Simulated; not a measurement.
Computed results, one entry a study.

### Simulated STM of Pt(110)-(1x2)-Se, hollow site

The cell holds 11 atoms: 10 Pt and 1 Se. Its edges and angles: a = 7.840 Å, b = 2.772 Å, c = 23.570 Å, α = 90.0°, β = 90.0°, γ = 90.0°. Vacuum lies along c.

```
Pt Se
1.0
     7.84000    0.00000    0.00000
     0.00000    2.77186    0.00000
     0.00000    0.00000   23.57004
Pt Se
10 1
Direct
  0.00000 0.00000 0.36063
  0.50000 0.00000 0.36063
  0.25000 0.50000 0.41943
  0.75000 0.50000 0.41943
  0.99142 0.00000 0.47815
  0.50858 0.00000 0.47815
  0.25000 0.50000 0.53331
  0.75000 0.50000 0.54572
  0.00233 0.00000 0.59737
  0.49767 0.00000 0.59737
  0.25000 0.50000 0.64085
```

| Quantity | Value |
| --- | --- |
| method | plane-wave DFT, PBEsol, built-in PAW; Tersoff-Hamann images (and 3 further levels or steps) |
| program | unnamed code |
| settings of one run | cutoff 420 eV, 8×22×1 k-mesh, Fermi-Dirac occupations, smearing width 0.05 eV, surface Pt(110)-(1x2)-Se, hollow site, biases (-0.05, -0.4, -1.2, 0.05, 0.4, 1.2) V, heights (3.5) Å, PAW set soft 2 |
| cost | 6 runs, 8.8 min in all on 4 threads of AMD EPYC 9R14 (Zen 4), shared host (the runs of this entry) |
| notes | The program’s warnings: xc potential rough in thin density. Windows of 0.1 eV or less hold few states of the mesh, so their images are sensitive to sampling. The in-plane cell was held at the value typed in, not relaxed. Spin-orbit coupling is left out, which matters for the bands of elements this heavy. |
| work function | 4.81 eV |
| filled states, sample bias -0.05 V, setpoint the mean density at 3.5 Å | corrugation 0.43 Å, highest over Se |
| filled states, sample bias -0.4 V, setpoint the mean density at 3.5 Å | corrugation 0.60 Å, highest 1.4 Å off the nearest upper atom (Se) |
| filled states, sample bias -1.2 V, setpoint the mean density at 3.5 Å | corrugation 0.75 Å, highest over Se |
| empty states, sample bias +0.05 V, setpoint the mean density at 3.5 Å | corrugation 0.56 Å, highest over Se |
| empty states, sample bias +0.4 V, setpoint the mean density at 3.5 Å | corrugation 0.80 Å, highest over Se |
| empty states, sample bias +1.2 V, setpoint the mean density at 3.5 Å | corrugation 1.1 Å, highest over Se |

The bright spots lie over Se or, by bias and height, over a site between the upper atoms in the filled states and over Se in the empty states, with corrugations from 0.43 to 1.1 Å. Between 3 and 5 Å the density falls as exp(−2κz) with κ from 1.18 to 1.28 Å⁻¹, so the current drops by a factor of 11 to 13 per ångström.

[Logs are printed without paths, hosts, clocks, repeated set-up lines and the standing remarks that a program may print on its own settings, such as how far it seeks lower states.]

[Hosts, paths, dates, database ids (printed as entryN), source tags and the programs' standing remarks are cut or masked in the printed files.]
